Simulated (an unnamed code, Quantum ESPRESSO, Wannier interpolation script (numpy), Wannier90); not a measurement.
# 2H TaSe2 monolayer: spin Hall conductivity from Wannier functions, part 2 of 3

How well does 2H TaSe2 monolayer turn a charge current into a spin current?

Quantum ESPRESSO and Wannier90; PBE, plane waves, spinors with spin–orbit coupling; Wannier interpolation.

So far. Step 4 (SCF on spinors): The run, held to time reversal, converged; its Fermi energy lies at 1.04 eV on this program's zero.

### Step 8. Wannier90

Level of this step: PBE plane-wave DFT on spinors with spin-orbit coupling, PseudoDojo norm-conserving fully relativistic potentials; Wannier functions (Wannier90).

The subspace is chosen for smoothness across the zone with the frozen states kept; with no localisation steps the functions are the projections of the trial orbitals on that subspace.

Contents of w.win:

```
num_wann = 28
num_bands = 94
exclude_bands = 1-28
dis_win_max = 21.91
dis_froz_max = 4.04
dis_num_iter = 100
dis_conv_tol = 1e-7
dis_mix_ratio = 0.8
num_iter = 0
conv_tol = 1e-6
conv_window = 4
num_print_cycles = 50
guiding_centres = true
spinors = true
spn_formatted = true
write_u_matrices = true
begin projections
f=0.000000,-0.000000,0.500000:s;d
f=0.333333,0.666667,0.600068:s;p
f=0.333333,0.666667,0.399932:s;p
end projections
begin unit_cell_cart
ang
 3.47141848 0.00000000 0.00000000
 -1.73570924 3.00633659 0.00000000
 0.00000000 0.00000000 16.76000000
end unit_cell_cart
begin atoms_frac
Ta 0.00000000 -0.00000000 0.50000000
Se 0.33333333 0.66666667 0.60006794
Se 0.33333333 0.66666667 0.39993206
end atoms_frac
mp_grid = 5 5 1
begin kpoints
 0.0000000000 0.0000000000 0.0000000000
 0.0000000000 0.2000000000 0.0000000000
 0.0000000000 0.4000000000 0.0000000000
 ... (the rest of the uniform mesh)
end kpoints
```

On the command line:

```sh
> OMP_NUM_THREADS=1 mpirun -n 4 wannier90.x w > wannier90.out
```

Log:

```text
[excerpt: banners, tables of k-points and intermediate centres left out]
                                    SYSTEM
                                    ------
                              Lattice Vectors (Ang)
                    a_1     3.471418   0.000000   0.000000
                    a_2    -1.735709   3.006337   0.000000
                    a_3     0.000000   0.000000  16.760000
                   Unit Cell Volume:     174.91159  (Ang^3)
                        Reciprocal-Space Vectors (Ang^-1)
                    b_1     1.809976   1.044990  -0.000000
                    b_2     0.000000   2.089981   0.000000
                    b_3     0.000000  -0.000000   0.374892
 *----------------------------------------------------------------------------*
 |   Site       Fractional Coordinate          Cartesian Coordinate (Ang)     |
 +----------------------------------------------------------------------------+
 | ta   1   0.00000   0.00000   0.50000   |    0.00000   0.00000   8.38000    |
 | se   1   0.33333   0.66667   0.60007   |   -0.00000   2.00422  10.05714    |
 | se   2   0.33333   0.66667   0.39993   |   -0.00000   2.00422   6.70286    |
 *----------------------------------------------------------------------------*
                                ------------
                                K-POINT GRID
                                ------------
             Grid size =  5 x  5 x  1      Total points =   25
 *---------------------------------- MAIN ------------------------------------*
 |  Number of Wannier Functions               :                28             |
 |  Number of Objective Wannier Functions     :                28             |
[... cut ...]
 | Iter  Delta Spread     RMS Gradient      Spread (Ang^2)            |<-- CONV
 +--------------------------------------------------------------------+<-- CONV
 Initial State
      0     0.476E+02     0.0000000000       47.5626780071             <-- CONV
 Final State
  WF centre and spread    1  ( -0.000197,  0.000114,  8.380000 )     2.50079329
  WF centre and spread    2  ( -0.000198,  0.000114,  8.380000 )     2.50079329
  WF centre and spread    3  (  0.000006, -0.000003,  8.380000 )     1.84047304
  WF centre and spread    4  (  0.000006, -0.000003,  8.380000 )     1.84047304
  WF centre and spread    5  ( -0.000014,  0.030981,  8.380000 )     1.21068287
  WF centre and spread    6  ( -0.000014,  0.030981,  8.380000 )     1.21068287
  WF centre and spread    7  ( -0.000000, -0.031419,  8.380000 )     1.21068301
  WF centre and spread    8  ( -0.000000, -0.031419,  8.380000 )     1.21068301
  WF centre and spread    9  ( -0.000010, -0.137844,  8.380000 )     1.83653563
  WF centre and spread   10  ( -0.000010, -0.137844,  8.380000 )     1.83653561
  WF centre and spread   11  ( -0.000008,  0.138716,  8.380000 )     1.83682636
  WF centre and spread   12  ( -0.000008,  0.138716,  8.380000 )     1.83682638
  WF centre and spread   13  ( -0.000017,  2.004234, 10.043199 )     1.14617630
  WF centre and spread   14  ( -0.000017,  2.004234, 10.043199 )     1.14617631
  WF centre and spread   15  ( -0.000017,  2.004234, 10.042266 )     1.96328859
  WF centre and spread   16  ( -0.000017,  2.004234, 10.042266 )     1.96328862
  WF centre and spread   17  (  0.000005,  2.018383, 10.015973 )     1.78161966
  WF centre and spread   18  (  0.000005,  2.018383, 10.015973 )     1.78161974
  WF centre and spread   19  ( -0.000005,  1.989588, 10.015989 )     1.78158775
  WF centre and spread   20  ( -0.000005,  1.989588, 10.015989 )     1.78158777
  WF centre and spread   21  ( -0.000017,  2.004234,  6.716801 )     1.14617632
  WF centre and spread   22  ( -0.000017,  2.004234,  6.716801 )     1.14617631
  WF centre and spread   23  ( -0.000017,  2.004234,  6.717734 )     1.96328864
  WF centre and spread   24  ( -0.000017,  2.004234,  6.717734 )     1.96328860
  WF centre and spread   25  (  0.000005,  2.018383,  6.744027 )     1.78161972
  WF centre and spread   26  (  0.000005,  2.018383,  6.744027 )     1.78161971
  WF centre and spread   27  ( -0.000005,  1.989588,  6.744011 )     1.78158782
  WF centre and spread   28  ( -0.000005,  1.989588,  6.744011 )     1.78158774
  Sum of centres and spreads ( -0.000584, 32.066846,234.640000 )    47.56267799
         Spreads (Ang^2)       Omega I      =    36.243383694
        ================       Omega D      =     0.101705005
                               Omega OD     =    11.217589308
    Final Spread (Ang^2)       Omega Total  =    47.562678007
 Writing checkpoint file w.chk... done
 *---------------------------------------------------------------------------*
 |                               PLOTTING                                    |
 *---------------------------------------------------------------------------*
 All done: wannier90 exiting
```

Numbers from this step:

```yaml
gauge_invariant_spread: 36.24 Å²
diagonal_spread: 0.1017 Å²
off_diagonal_spread: 11.22 Å²
total_spread: 47.56 Å²
```

### Step 9. Check of the interpolation

Before any sum the model is held against the path.

Contents of w.win:

```
(the same file with)
geninterp = true
```

On the command line:

```sh
> OMP_NUM_THREADS=1 postw90.x w > geninterp.out
```

Log:

```text
[excerpt: banners, tables of k-points and intermediate centres left out]
                                    SYSTEM
                                    ------
                              Lattice Vectors (Ang)
                    a_1     3.471418   0.000000   0.000000
                    a_2    -1.735709   3.006337   0.000000
                    a_3     0.000000   0.000000  16.760000
                   Unit Cell Volume:     174.91159  (Ang^3)
                        Reciprocal-Space Vectors (Ang^-1)
                    b_1     1.809976   1.044990  -0.000000
                    b_2     0.000000   2.089981   0.000000
                    b_3     0.000000  -0.000000   0.374892
 *----------------------------------------------------------------------------*
 |   Site       Fractional Coordinate          Cartesian Coordinate (Ang)     |
 +----------------------------------------------------------------------------+
 | ta   1   0.00000   0.00000   0.50000   |    0.00000   0.00000   8.38000    |
 | se   1   0.33333   0.66667   0.60007   |   -0.00000   2.00422  10.05714    |
 | se   2   0.33333   0.66667   0.39993   |   -0.00000   2.00422   6.70286    |
 *----------------------------------------------------------------------------*
 *-------------------------------- POSTW90 -----------------------------------*
 |  Number of Wannier Functions               :                28             |
 |  Number of electrons per state             :                 1             |
 |  Scissor shift applied to conduction bands :             0.000             |
 |  Number of valence bands                   :       not defined             |
 |  Fermi energy (eV)                         :             0.000             |
 |  Output verbosity (1=low, 5=high)          :                 1             |
[... cut ...]
 *----------------------------------------------------------------------------*
 *----------------------------------------------------------------------------*
 *------------------------Generic Band Interpolation--------------------------*
 |  Compute Properties at given k-points      :                 T             |
 |  Calculate band gradients                  :                 F             |
 |  Write data into a single file             :                 T             |
 *----------------------------------------------------------------------------*
 *---------------------------------- K-MESH ----------------------------------*
 +----------------------------------------------------------------------------+
 |                    Distance to Nearest-Neighbour Shells                    |
 |                    ------------------------------------                    |
 |          Shell             Distance (Ang^-1)          Multiplicity         |
 |          -----             -----------------          ------------         |
 +----------------------------------------------------------------------------+
 | The b-vectors are chosen automatically                                     |
 | The following shells are used:                       1,  2                 |
 +----------------------------------------------------------------------------+
 |                        Shell   # Nearest-Neighbours                        |
 |                        -----   --------------------                        |
 |                          1               2                                 |
 |                          2               6                                 |
 +----------------------------------------------------------------------------+
 | Completeness relation is fully satisfied [Eq. (B1), PRB 56, 12847 (1997)]  |
 +----------------------------------------------------------------------------+
 |                  b_k Vectors (Ang^-1) and Weights (Ang^2)                  |
 |                  ----------------------------------------                  |
 |            No.         b_k(x)      b_k(y)      b_k(z)        w_b           |
 |            ---        --------------------------------     --------        |
 +----------------------------------------------------------------------------+
 |                           b_k Directions (Ang^-1)                          |
 |                           -----------------------                          |
 |            No.           x           y           z                         |
 |            ---        --------------------------------                     |
 +----------------------------------------------------------------------------+
 Reading restart information from file w.chk :
 written on   at 22:58:13 ... done
 *---------------------------------------------------------------------------*
 |                      Generic Band Interpolation routines                  |
 *---------------------------------------------------------------------------*
 |                                All done.                                  |
 *---------------------------------------------------------------------------*
 *===========================================================================*
 *===========================================================================*
 All done: postw90 exiting
```

Wannier model against the run's bands. The electronic bands at the labelled points (eV, zero at the Fermi level; # counts the bands kept):

```tsv
point	#9	#10	#11	#12	#13	#14	#15	#16
Γ	-1.11	-1.11	-0.78	-0.78	0.68	0.68	2.97	2.97
halfway	-1.56	-1.56	-1.23	-1.22	-0.13	-0.12	2.60	2.61
M	-1.62	-1.62	-0.93	-0.93	-0.23	-0.23	2.93	2.93
halfway	-2.45	-2.31	-1.61	-1.59	0.04	0.34	2.62	2.79
K	-2.94	-2.71	-1.77	-1.72	0.44	0.81	2.03	2.06
halfway	-1.91	-1.66	-1.11	-0.96	-0.20	0.02	2.23	2.39
Γ	-1.11	-1.11	-0.78	-0.78	0.68	0.68	2.97	2.97
```

The same for DFT:

```tsv
point	#9	#10	#11	#12	#13	#14	#15	#16
Γ	-1.11	-1.11	-0.78	-0.78	0.68	0.68	2.97	2.97
M	-1.64	-1.64	-0.98	-0.98	-0.36	-0.36	2.97	2.97
K	-2.89	-2.65	-1.79	-1.74	0.44	0.83	2.04	2.06
Γ	-1.11	-1.11	-0.78	-0.78	0.68	0.68	2.97	2.97
```

Numbers from this step:

| Quantity | Value |
| --- | --- |
| miss along the path near the Fermi energy, r.m.s. | 0.035 eV |
| miss along the path near the Fermi energy, largest | 0.1361 eV |

[end of part 2 of 3]

[Logs and program files are shortened in this print: banners, set-up blocks, solver, clock and traceback lines can be left out without a mark of their own.]

[Logs are printed without paths, hosts, clocks, repeated set-up lines and the standing remarks that a program may print on its own settings, such as how far it seeks lower states.]

[Hosts, paths, dates, database ids (printed as entryN), source tags and the programs' standing remarks are cut or masked in the printed files.]

[Where a cell is said to come from a database of computed structures, the database is the Materials Project.]

[Lattice constants of own cells that a recipe calls measured were typed without a cited source.]

[This study's Quantum ESPRESSO runs used version 7.5.]
